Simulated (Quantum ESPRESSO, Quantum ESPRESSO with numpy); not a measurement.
# AlAs: band edges, effective masses and transport, part 5 of 5

Wanted: the gap, valleys, effective masses and constant-relaxation-time transport of AlAs.

Quantum ESPRESSO 7.5; DFT PBEsol, scalar-relativistic, plane waves, GBRV ultrasoft pseudopotentials.

So far. Step 6 (Bands along a path): The path shows an indirect gap of 1.33 eV (valence top at Γ, conduction bottom at X). The least direct gap is 1.87 eV. Step 7 (Curvature at the band edges): The refined gap is 1.333 eV, within a few meV of the value on the ground-state mesh. The valence top is threefold here, which spin–orbit coupling would split.

## 8. Transport from the interpolated bands

Boltzmann transport with one relaxation time: doping only moves the chemical potential, and τ drops out of the Seebeck and Hall coefficients.

This step: DFT PBEsol, scalar-relativistic, plane waves, GBRV ultrasoft pseudopotentials (Quantum ESPRESSO with numpy post-processing).

This step gave:

* hole density-of-states mass at 300 K: 1.84 m_e, all valleys
* electron density-of-states mass at 300 K: 0.754 m_e, all valleys; rough where light
* gap used: 1.333 eV

Rigid bands, constant relaxation time; rows that the mesh does not resolve are left out; x, y and z agree. Transport, by row, the first 40 of 48 rows:

```tsv
T (K)	doping (cm^-3, + holes)	mu - E_VBM (eV)	S x (uV/K)	sigma/tau x (1/(Ω m s))	kappa_e/tau x (W/(m K s))	S² sigma/tau x (W/(m K² s))	R_H, B along z (cm³/C)	Lorenz number (1e-8 V²/K²)	conductivity mass (m_e)	minority/majority carriers	mean S with tau ~ 1/DOS (uV/K)
300	-1.00e21	1.739	-28.3	6.62e19	4.83e14	5.32e10	-0.0044	2.43	0.426	3.80e-31	-10.4
300	-3.00e20	1.531	-53.6	2.26e19	1.58e14	6.48e10	-0.0178	2.33	0.375	4.00e-27	-28.7
300	-1.00e20	1.428	-98.7	8.13e18	5.29e13	7.91e10	-0.0558	2.17	0.347	6.50e-25	-63.5
300	-3.00e19	1.364	-174.3	2.57e18	1.52e13	7.82e10	-0.187	1.97	0.328	2.60e-23	-130.9
300	-1.00e19	1.325	-259.2	8.76e17	4.95e12	5.89e10	-0.56	1.88	0.322	3.40e-22	-212
300	-3.00e18	1.29	-359.3	2.65e17	1.47e12	3.42e10	-1.86	1.85	0.319	4.40e-21	-310.3
300	-1.00e18	1.261	-452.9	8.85e16	4.88e11	1.82e10	-5.59	1.84	0.318	4.10e-20	-403.3
300	-1.00e17	1.201	-650.8	8.86e15	4.87e10	3.75e9	-55.9	1.83	0.318	4.20e-18	-600.9
300	1.00e17	0.1665	786.8	6.02e15	2.98e10	3.73e9	62	1.65	0.468	4.20e-18	739
300	1.00e18	0.1069	588.4	6.02e16	2.98e11	2.09e10	6.19	1.65	0.468	4.20e-20	540.9
300	3.00e18	0.0782	493.8	1.81e17	8.95e11	4.41e10	2.06	1.65	0.468	4.60e-21	446.9
300	1.00e19	0.0462	390.4	6.04e17	2.99e12	9.21e10	0.615	1.65	0.466	4.00e-22	345.2
300	3.00e19	0.0154	296.6	1.82e18	9.08e12	1.60e11	0.202	1.66	0.464	4.10e-23	256
300	1.00e20	-0.0239	195.5	6.12e18	3.16e13	2.34e11	0.0582	1.72	0.46	2.70e-24	165.7
300	3.00e20	-0.0756	110.4	1.80e19	1.05e14	2.19e11	0.0182	1.96	0.47	1.20e-25	87.1
300	1.00e21	-0.183	52.9	5.37e19	3.76e14	1.50e11	0.00501	2.33	0.525	5.70e-28	31
600	-1.00e21	1.731	-57.5	6.59e19	9.55e14	2.18e11	-0.00435	2.41	0.428	5.50e-16	-23.5
600	-3.00e20	1.518	-102.6	2.21e19	2.90e14	2.33e11	-0.0174	2.19	0.382	1.10e-13	-61
600	-1.00e20	1.403	-169.7	7.82e18	9.48e13	2.25e11	-0.0546	2.02	0.36	3.10e-12	-121.2
600	-3.00e19	1.318	-260.9	2.42e18	2.79e13	1.65e11	-0.184	1.92	0.35	5.40e-11	-208.5
600	-1.00e19	1.254	-351.7	8.14e17	9.22e12	1.01e11	-0.554	1.89	0.346	5.60e-10	-297.9
600	-3.00e18	1.19	-454	2.45e17	2.76e12	5.06e10	-1.85	1.87	0.345	6.50e-9	-399.7
600	-1.00e18	1.132	-548.2	8.19e16	9.19e11	2.46e10	-5.54	1.87	0.344	5.90e-8	-493.8
600	-1.00e17	1.013	-746.5	8.19e15	9.20e10	4.56e9	-55.4	1.87	0.344	6.00e-6	-691.9
600	1.00e17	0.3905	862.4	5.82e15	5.90e10	4.33e9	55.5	1.69	0.484	6.00e-6	823.6
600	1.00e18	0.2714	664	5.82e16	5.88e11	2.57e10	5.55	1.68	0.484	6.00e-8	625.4
600	3.00e18	0.2144	569.4	1.74e17	1.77e12	5.66e10	1.85	1.69	0.484	6.60e-9	530.8
600	1.00e19	0.1515	465.8	5.82e17	5.90e12	1.26e11	0.554	1.69	0.485	5.90e-10	427.4
600	3.00e19	0.093	371.6	1.74e18	1.78e13	2.41e11	0.184	1.7	0.485	6.30e-11	333.7
600	1.00e20	0.0245	269.6	5.78e18	6.06e13	4.20e11	0.0545	1.75	0.488	5.00e-12	233
600	3.00e20	-0.05	180.8	1.70e19	1.90e14	5.55e11	0.0176	1.87	0.498	4.00e-13	145.5
600	1.00e21	-0.1716	101	5.29e19	6.75e14	5.40e11	0.00495	2.13	0.533	1.10e-14	68.6
900	-1.00e21	1.717	-87.8	6.56e19	1.44e15	5.06e11	-0.00429	2.45	0.43	8.70e-11	-39
900	-3.00e20	1.495	-145.2	2.15e19	4.21e14	4.54e11	-0.0168	2.17	0.393	5.10e-9	-91.8
900	-1.00e20	1.363	-221.4	7.51e18	1.37e14	3.68e11	-0.0528	2.03	0.375	8.30e-8	-164.5
900	-3.00e19	1.252	-317.6	2.30e18	4.07e13	2.32e11	-0.178	1.97	0.368	1.20e-6	-258.8
900	-1.00e19	1.161	-410	7.71e17	1.35e13	1.30e11	-0.537	1.95	0.366	1.10e-5	-350.6
900	-3.00e18	1.066	-512.8	2.32e17	4.12e12	6.10e10	-1.79	1.97	0.365	1.30e-4	-453.2
900	-1.00e18	0.9803	-605.7	7.75e16	1.56e12	2.84e10	-5.37	2.24	0.364	0.0012	-547.1
900	-1.00e17	0.8092	-675.6	9.13e15	1.94e12	4.17e9	-40.7	23.6	-	0.095	-705.2
```

Mean of the diagonal. Table of Seebeck coefficient by p-type doping:

```tsv
p-type doping (cm^-3)	300 K (μV/K)	600 K (μV/K)	900 K (μV/K)
1.0e17	787	862	681
1.0e18	588	664	711
3.0e18	494	569	619
1.0e19	390	466	516
3.0e19	297	372	422
1.0e20	196	270	319
3.0e20	110	181	229
1.0e21	52.9	101	140
```

The density of states by energy, zero at the valence-band maximum; read off at these points:

```tsv
energy (eV)	density of states (states/eV/cell)
-1.4	1.56
-1.2	1.59
-1.0	1.52
-0.8	1.32
-0.6	0.888
-0.4	0.56
-0.2	0.408
0.0	0.019
0.2	0
0.4	0
0.6	0
0.8	0
1.0	0
1.2	0
1.4	0.0530
1.6	0.122
1.8	0.271
2.0	0.328
2.2	0.545
2.4	0.814
2.6	1.04
2.8	1.47
```

Settings: bands on 18×18×18 points, 1247 star functions (5 a point), sums on 108×108×108; no shift of the gap.

The thermal density-of-states mass of electrons, 0.75 mₑ, agrees with 0.74 mₑ from the curvature and the valley count.

## 9. Results

```json
{
 "gap": "1.333 eV, indirect",
 "valence-band maximum": "Γ",
 "conduction-band minimum": "X",
 "electron masses (mₑ)": "0.233, 0.233, 0.839",
 "electron valleys": "3",
 "hole masses along [100], from the top branch down (mₑ)": "0.471, 0.471, 0.11",
 "hole masses along [111], from the top branch down (mₑ)": "1.19, 1.19, 0.0861",
 "Seebeck coefficient at 300 K, n-type 1e19 cm⁻³ (x, y, z)": "-259, -259, -259 µV/K",
 "Seebeck coefficient at 300 K, p-type 1e19 cm⁻³ (x, y, z)": "390, 390, 390 µV/K"
}
```

What this shows: AlAs has an indirect gap of 1.33 eV at this level, from Γ to X, with conductivity masses of 0.31 mₑ (from the curvature) for electrons and 0.47 mₑ (thermal average) for holes. The conduction valley is strongly anisotropic: its heaviest mass is 3.6 times its lightest. The valence top is 3-fold degenerate, so holes have several branches whose masses depend on direction. Spin–orbit coupling, left out here, would split a branch off, which lowers the hole density of states and the p-type Seebeck coefficient. At 1e20 cm⁻³ and 300 K the power factor over τ is larger for holes, by a factor of 3.0; equal relaxation times are assumed, which favours heavy bands. Between 1e17 and 1e18 cm⁻³ the Seebeck coefficient of holes falls by 198 µV/K, the (k/e) ln 10 = 198 µV/K a decade of a non-degenerate gas. Semilocal functionals usually give gaps that are too small, and light masses that are too light along with them. Spin–orbit coupling is left out, which can shift and split bands of the heavier elements.

Wall times in the study that this comes from, which may hold more runs than are used here (Quantum ESPRESSO's pw.x, PBEsol, AlAs, 2 atoms, cutoff 40 Ry), all on 4 MPI ranks of Arm Neoverse V1, shared host:

| run | k-mesh | dense mesh | runs | wall time |
| --- | --- | --- | --- | --- |
| SCF | 6×6×6 | – | 1 | 2 s |
| cell relaxation | 8×8×8 | – | 1 | 9.3 s |
| SCF | 8×8×8 | – | 1 | 3 s |
| states at fixed density | 18×18×18 | 18×18×18 | 1 | 13 s |
| bands at fixed density | – | – | 2 | 4.3 to 16 s each |

Each time is that of one step. Some steps read the files of earlier runs, which need not all be listed here.

[Launcher and loader lines and one remark on files are left out of these logs.]

[Logs are printed without paths, hosts, clocks, repeated set-up lines and the standing remarks that a program may print on its own settings, such as how far it seeks lower states.]

[Hosts, paths, dates, database ids (printed as entryN), source tags and the programs' standing remarks are cut or masked in the printed files.]
